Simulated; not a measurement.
### TaGe2P4 monolayer in a perpendicular field

The cell holds 7 atoms: 4 P, 2 Ge and 1 Ta. Cell: a = 3.571 Å, b = 3.571 Å, c = 27.673 Å, α = 90.0°, β = 90.0°, γ = 120.0°. Vacuum lies along c.

- method: plane-wave DFT, PBE-D3(BJ), built-in PAW (and 1 further level or step)
- program: unnamed code
- settings of one run: cutoff 420 eV, 18×18×1 k-mesh, smearing width 0.02585 eV, 1 layers, stack TaGe2P4 monolayer
- cost: 4 runs, 4.1 min in all on 4 threads of Intel Xeon Platinum 8488C (Sapphire Rapids), shared host (the runs of this entry)
- notes: The program’s warnings: xc potential rough in thin density. The first relaxation ran with spin and lost its moment, and the later runs have none; other magnetic states were not tried. Spin-orbit coupling is left out, which matters for the bands of elements this heavy. The outer anions sit over the metal atoms, one of several polytypes of such layers and not the lowest for every compound.
- gap without field: none
- work function, upper face: 5.39 eV
- equivalent conductor thickness, atoms held: 11.7 Å

The induced dipole equals that of a perfect conductor 11.72 Å thick, while the outer atoms lie 9.67 Å apart. There is no gap over 0.03 eV, with or without the field.

## NbSi2P4 monolayer in a perpendicular field

The cell holds 7 atoms: 4 P, 2 Si and 1 Nb. Cell: a = 3.482 Å, b = 3.482 Å, c = 27.484 Å, α = 90.0°, β = 90.0°, γ = 120.0°. Vacuum lies along c.

* method: plane-wave DFT, PBE-D3(BJ), built-in PAW (and 2 further levels or steps)
* program: unnamed code
* settings of one run: cutoff 420 eV, 18×18×1 k-mesh, smearing width 0.05 eV, 1 layers, stack NbSi2P4 monolayer
* cost: 10 runs, 4.3 min in all on 4 threads of Intel Xeon Platinum 8488C (Sapphire Rapids), shared host (the runs of this entry)
* notes: The program’s warnings: xc potential rough in thin density. There is no gap over 0.03 eV, with or without the field. The first relaxation ran with spin and lost its moment, and the later runs have none; other magnetic states were not tried. Spin-orbit coupling is left out. The outer anions sit over the metal atoms, one of several polytypes of such layers and not the lowest for every compound.
* gap without field: none
* work function, upper face: 5.48 eV
* equivalent conductor thickness, atoms held: 11.5 Å
* equivalent conductor thickness, atoms relaxed: 11.5 Å

The induced dipole equals that of a perfect conductor 11.48 Å thick, while the outer atoms lie 9.48 Å apart. Letting the atoms follow the field adds 0.06 Å to the equivalent conductor thickness: the ionic part of the response.

[Hosts, paths, dates, database ids (printed as entryN), source tags and the programs' standing remarks are cut or masked in the printed files.]

[Maps of the electrostatic potential energy from the program leave out the sawtooth potential of an applied field or a dipole correction, so their vacuum need not be flat; planar profiles and work functions include it.]
